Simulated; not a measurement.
# LaH3 (model cell, started as ReO3 type): following an unstable mode, part 3 of 3

Aim: this structure of LaH3 (model cell, started as ReO3 type) is to be tested for unstable modes, and one is followed downhill.

DFT PBE, scalar-relativistic, plane waves, PAW.

So far. Step 5 (Energy along the mode, all amplitudes (two of the runs …): The lowest of the steps tried is at 0.32 Å, 4.67 meV/atom below the parent; the bottom of the well need not coincide with a step. Step 7 (The new phase in its own primitive cell): The largest force component left is 0.14 meV/Å and the pressure is 0.000 GPa, within the tolerances set. The cell now holds 16.78 Å³/atom. The relaxed cell has a = 4.980, c = 9.372 Å (conventional setting).

The structure was built from a prototype and need not be the compound's stable phase.

## Step 8: Modes of the new phase, k-mesh 6×6×6

A relaxed structure may still be a saddle point, so its zone-centre modes are computed. The response to a homogeneous field gives the Born charges and the dielectric tensor, and its change with displacement the Raman tensors.

input.yaml reads:

```yaml
crystal:
  lattice:
    - [2.4901448503, 1.4376857997, 3.1239991253]
    - [-2.4901448503, 1.4376857997, 3.1239991253]
    - [0.0, -2.8753715993, 3.1239991253]
  atoms:
    - { symbol: La, position: [0.0, 0.0, 0.0] }
    - { symbol: H, position: [0.8279112571, 0.5, 0.1720887429] }
    - { symbol: H, position: [0.5, 0.1720887429, 0.8279112571] }
    - { symbol: H, position: [0.1720887429, 0.8279112571, 0.5] }
kpoints:
  mp_grid: { grid: [6, 6, 6] }
hamiltonian:
  xc: pbe
scf:
  occupations: { method: fixed }
output:
  eigenvalues: true
phonons:
  method: dfpt
  dielectric: true
  rigid_motions: translations
  raman: true
```

Command:

```
dft run input.yaml --threads 4 --pin off --max-ram 7168MiB --backend cpu --events-out ev --progress --plain --runs-dir out
```

Numbers of over 12 decimals in the logs are rounded to 6 here.

What it wrote:

```text
[...]
Crystal: 4 atoms, lattice volume = 67.104 Å³
Basis set: ecut = 420 eV, 1301 PW (Γ), exchange–correlation on 60×60×60 points (8 copies of the dense FFT grid, shifted against one another)
Bands: 11, of which v1, the nominal top of the filled ones, is band 7 counted from 1 (6 counted from 0)
Symmetry: 6 space group operations
k-points: 112 of 216 (irreducible under 1 space group operation, time reversal used)
[...]
SCF iter   1: F=—  HF=-6298.553146 eV  |F-HF|=—  |Δ(HF+E_count)|=         —  Δρ=6.23e-3  dr2=2.02e-2  ethr=1.77e-3  ⟨swp⟩=3.2  Hψ=5774  notcnv=0  defer=131
[...]
SCF iter   7: F=-6298.551113 eV  HF=-6298.551113 eV  |F-HF|=4.64e-11  |Δ(HF+E_count)|=   1.34e-9  Δρ=1.34e-7  dr2=1.07e-11  ethr=1.00e-12  ⟨swp⟩=9.1  Hψ=8030  notcnv=0
SCF 1 converged in 7 iterations: F = -6298.551113 eV  dr2 = 1.07e-11
[...]
NSCF: frozen V_eff on 6 k-points
DFPT response loops at Γ: preconditioner auto → none (the input reference at scf.mixing.eps_inf says where Resta's filter doesn't serve); β = 0.50; Broyden in place of MSR1
── the response to a field inside a basis, on 8×8×8 k-points: an SCF that follows is theirs, and a resumed run solves both again ──
Bands: 8, of which v1, the nominal top of the filled ones, is band 7 counted from 1 (6 counted from 0)
k-points: 60 of 512 (time reversal used)
[...]
Eigensolver: Dense (60 Hₖ)
SCF iter   1: F=—  HF=-6298.550747 eV  |F-HF|=—  |Δ(HF+E_count)|=         —  Δρ=2.37e-4  dr2=7.89e-6  ethr=1.00e-1
[...]
SCF iter   6: F=-6298.550758 eV  HF=-6298.550758 eV  |F-HF|=3.64e-12  |Δ(HF+E_count)|=  5.18e-11  Δρ=3.76e-8  dr2=9.41e-13  ethr=1.00e-12
SCF 1 converged in 6 iterations: F = -6298.550758 eV  dr2 = 9.41e-13
[...]
SCF converged after 7 iterations
Free energy (F): -6298.551113 eV
[...]
Internal energy: -6298.551113 eV  (E = F + TS)
E sigma→0 (E₀):  -6298.551113 eV
Fermi energy:    3.473340 eV
[...]
--- Band table (eV; the first three rows and the last of 112) ---
  k-point 0: bands = [... 3 lower, -11.1220, -0.1427, 2.4511, 2.4511, 6.7175, 6.7175, 6.7539, 6.9228]
  k-point 1: bands = [... 3 lower, -11.1552, 0.1637, 2.3345, 2.5576, 6.6516, 6.7149, 6.7948, 6.9272]
  k-point 2: bands = [... 3 lower, -11.1873, 0.8199, 2.1353, 2.6797, 6.6619, 6.7216, 6.7945, 6.9725]
  k-point 111: bands = [... 3 lower, -11.4972, 2.8351, 2.8406, 2.8406, 4.9572, 6.7372, 6.7372, 6.7531]
--- Phonons (Γ-DFPT): 4 representative perturbations + reference, on 112 of 216 k-points (Σ response iterations 12) ---
  k mesh reduced under 1 symmetry operation, with k and −k counted as one. Each operation leaves every solved perturbation unchanged. A smaller set is not considered because the run solves the response to a homogeneous field
  ASR residual: 3.794e-5 → 0.000e0 eV/Å²; symmetrization residual: 1.984e-7 eV/Å²
  ASR residual per site (eV/Å²): 2.72e-5 3.75e-5 3.75e-5 3.79e-5
[...]
ε∞ (high-frequency dielectric tensor):
        4.247351     0.000000    -0.000000
        0.000000     4.247351     0.000000
       -0.000000     0.000000     5.091230
  softest optical mode at Γ: -336.28 cm⁻¹; the repairs (sum rule, projections) moved no ω² at Γ by more than (3.38 cm⁻¹)²
  Born effective charges Z* (e; rows j = field, columns β = displacement):
    site 0:
         2.63867    0.00000   -0.00000
         0.00000    2.63867    0.00000
        -0.00000    0.00000    3.55737
    site 1:
        -0.99277    0.19609    0.28513
         0.19609   -0.76634   -0.16462
         0.35782   -0.20659   -1.18579
    site 2:
        -0.99277   -0.19609   -0.28513
        -0.19609   -0.76634   -0.16462
        -0.35782   -0.20659   -1.18579
    site 3:
        -0.65313   -0.00000    0.00000
        -0.00000   -1.10598    0.32924
         0.00000    0.41317   -1.18579
  Z* charge neutrality: 8.932e-4 e pre-enforcement
  solved inside a basis spanned on kpoints, on 8×8×8 k-points: ε∞ is read to err by 1.3e-2, Z* by 1.2e-2 e (field_mesh: kpoints solves on kpoints); Z* is corrected for what the basis lacks
  Raman tensors (in the event stream and the table raman_tensors.tsv): an entry may err by 2.8e-2 Å², one of the second-order susceptibility by 2.9e-2 pm/V (basis, points and sum rule); their sum over the sites missed zero by 4.584e-5 Å² ahead of its enforcement
  optical modes at Γ without the LO–TO term, one row a degenerate level:
      ω (cm⁻¹)  modes    IR ((D/Å)²/amu)  static Raman (Å⁴/amu)  depolarisation
       -336.28      2            27.3956                37.9219           0.750
       -218.15      1            15.9605                 0.0000               —
        645.43      2            22.2599               178.7615           0.750
        751.00      1             0.0000               549.6949           0.039
       1155.81      1            94.4100                 0.0000               —
       1222.78      2            73.3786               641.2776           0.750
  optical modes at Γ + LO–TO along q̂ = [1.0000, 0.0000, 0.0000]:
      ω (cm⁻¹)  modes    IR ((D/Å)²/amu)  static Raman (Å⁴/amu)  depolarisation
       -336.28      1            13.6978                18.9610           0.750
       -218.15      1            15.9605                 0.0000               —
       -194.53      1             7.1740                29.5923           0.750
        645.43      1            11.1299                89.3808           0.750
        701.43      1             8.7951                81.1592           0.750
        751.00      1             0.0000               549.6949           0.039
       1155.81      1            94.4100                 0.0000               —
       1222.78      1            36.6893               320.6388           0.750
       1343.46      1            45.5480               367.3490           0.750
  optical modes at Γ + LO–TO along q̂ = [0.0000, 1.0000, 0.0000]:
      ω (cm⁻¹)  modes    IR ((D/Å)²/amu)  static Raman (Å⁴/amu)  depolarisation
       -336.28      1            13.6978                18.9610           0.750
       -218.15      1            15.9605                 0.0000               —
       -194.53      1             7.1740                29.5923           0.750
        645.43      1            11.1299                89.3808           0.750
        701.43      1             8.7951                81.1592           0.750
        751.00      1             0.0000               549.6949           0.039
       1155.81      1            94.4100                 0.0000               —
       1222.78      1            36.6893               320.6388           0.750
       1343.46      1            45.5480               367.3490           0.750
  optical modes at Γ + LO–TO along q̂ = [0.0000, 0.0000, 1.0000]:
      ω (cm⁻¹)  modes    IR ((D/Å)²/amu)  static Raman (Å⁴/amu)  depolarisation
       -336.28      2            27.3956                37.9219           0.750
        145.63      1             7.4876                 0.0000               —
        645.43      2            22.2599               178.7615           0.750
        751.00      1             0.0000               549.6949           0.039
       1222.78      2            73.3786               641.2776           0.750
       1398.62      1           102.8828                 0.0000               —
```

It took 45 s on 4 threads of Arm Neoverse V2, shared host; peak memory 0.83 GiB; 2.9 min of CPU time.

Numbers from this step:

* sum-rule residual before enforcement: 3.79e-5 eV/Å²
* miss of the charge sum rule: 8.93e-4 e
* estimated error of the dielectric tensor: 0.01327
* estimated error of the Born charges: 0.01195 e
* point group: 32
* highest optical mode at the zone centre (no LO-TO term): 1223 cm⁻¹
* lowest optical zone-centre mode: -336.3 cm⁻¹
* mean high-frequency dielectric constant: 4.529
* largest Born charge (third of the trace): 2.945 e
* top of the zone-centre spectrum with the field: 1399 cm⁻¹

Without the LO-TO term. Patterns of degenerate modes are one choice out of their space. Modes at Γ, with each element's share of the kinetic energy (negative means imaginary):

| mode | frequency (cm⁻¹) | symmetry | La % | H % |
| --- | --- | --- | --- | --- |
| 1 | -336.3 | E | 1 | 99 |
| 2 | -336.3 | E | 1 | 99 |
| 3 | -218.2 | A2 | 1 | 99 |
| 4 | 0.0 | acoustic | 98 | 2 |
| 5 | 0.0 | acoustic | 98 | 2 |
| 6 | 0.0 | acoustic | 98 | 2 |
| 7 | 645.4 | E | 1 | 99 |
| 8 | 645.4 | E | 1 | 99 |
| 9 | 751.0 | A1 | 0 | 100 |
| 10 | 1155.8 | A2 | 1 | 99 |
| 11 | 1222.8 | E | 1 | 99 |
| 12 | 1222.8 | E | 1 | 99 |

Displacements in mode 1 (-336.3 cm⁻¹), the largest set to 1:
```
La1  0.00 -0.01  0.00
H2  -0.14  0.32 -0.29
H3   0.51  0.47 -0.71
H4   0.05  0.96  1.00
```

Displacements in mode 7 (645.4 cm⁻¹), the largest set to 1:
```
La1  0.00 -0.01  0.00
H2   0.64  1.00  0.05
H3  -0.60  0.85  0.08
H4   0.15 -0.15 -0.14
```

Optical modes at the zone centre, without and with the macroscopic field of the longitudinal modes; each column is sorted by frequency, so a row need not hold one and the same mode. Modes with and without the field, by row:

| rank among optical modes | no field (cm⁻¹) | q along (1, 0, 0) (cm⁻¹) | q along (0, 0, 1) (cm⁻¹) |
| --- | --- | --- | --- |
| 1 | -336.3 | -336.3 | -336.3 |
| 2 | -336.3 | -218.2 | -336.3 |
| 3 | -218.2 | -194.5 | 145.6 |
| 4 | 645.4 | 645.4 | 645.4 |
| 5 | 645.4 | 701.4 | 645.4 |
| 6 | 751 | 751 | 751 |
| 7 | 1156 | 1156 | 1223 |
| 8 | 1223 | 1223 | 1223 |
| 9 | 1223 | 1344 | 1399 |

Born charge (rows field, columns displacement) (e), principal values of the symmetric part by kind of site:

| atom | atoms with these values | low | middle | high | mean |
| --- | --- | --- | --- | --- | --- |
| La1 | 1 | 2.64 | 2.64 | 3.56 | 2.94 |
| H2 | 3 | -1.52 | -0.77 | -0.65 | -0.98 |

In full for La1:

```
2.64 0.00 0.00
0.00 2.64 0.00
0.00 0.00 3.56
```

High-frequency dielectric tensor:

```
4.25 0.00 0.00
0.00 4.25 0.00
0.00 0.00 5.09
```

Transverse modes; imaginary modes are left out. Infrared lines, with heights relative to the strongest:

```
position (cm⁻¹)  label  relative intensity
            645      E                  24
            751     A1                 0.0
           1156     A2                 100
           1223      E                  78
```

Activity x (w_L - w)^4 (n + 1)/w, 532 nm, 300 K; imaginary modes are left out; the tensors are static ones, while 532 nm light lies above the computed direct gap, where resonance would change the heights; modes without the macroscopic field alone. Lines of the Raman spectrum (strongest = 100):

```
position (cm⁻¹)  label  relative intensity
            645      E                  39
            751     A1                 100
           1156     A2                 0.0
           1223      E                  63
```

Before it was imposed, the acoustic sum rule was missed by 3.8e-5 eV/Å² and the charge sum rule by 8.9e-4 e. Small misses are needed for a sound result but don't prove that mesh and cutoff are converged. The lowest optical mode is imaginary, 336.3i cm⁻¹, so the energy falls along it.

## Step 9: Summary of results

```yaml
unstable_mode_of_the_parent: q = (0, 0, 0), 254i cm⁻¹
depth_at_the_lowest_point_sampled: 4.67 meV/atom
largest_atomic_shift_at_that_point: 0.32 Å
space_group_reached_within_0p01_a: R32
energy_gained_over_the_parent_first_relaxation_on_the_mesh_of_the_frozen_mode: 82.1 meV/atom
volume_per_atom_phase_reached: 16.8 Å³
gap_on_the_k_mesh_phase_reached: 1.48 eV
lowest_optical_zone_centre_mode_phase_reached: -336 cm⁻¹
highest_optical_mode_at_the_zone_centre_no_lo_to_term_phase_reached: 1223 cm⁻¹
```

**Reading.** Along this mode the structure falls into R32, 82.1 meV/atom below the parent. At the parent's cell the well is 4.671 meV/atom deep on the steps tried, with its lowest point at a shift of 0.32 Å. Relaxing atoms and cell changes the gain by +77.40 meV/atom against the lowest step (energies at zero smearing). Most of the total comes from this relaxation. The new phase still has an imaginary mode at the zone centre of its cell, so it is a saddle point on the way to a lower structure. Of the 6 patterns followed to their end from this parent, this one ends 154 meV/atom above the lowest, Cmcm. Each path keeps the symmetry of its pattern, so a lower phase may lie along a pattern not tried. Spin-orbit coupling is left out, which can matter for the heavy elements here. The starting cell was built on a prototype and not taken from a measurement, so the phase need not exist.

[Logs are printed without paths, hosts, clocks, repeated set-up lines and the standing remarks that a program may print on its own settings, such as how far it seeks lower states.]

[Hosts, paths, dates, database ids (printed as entryN), source tags and the programs' standing remarks are cut or masked in the printed files.]
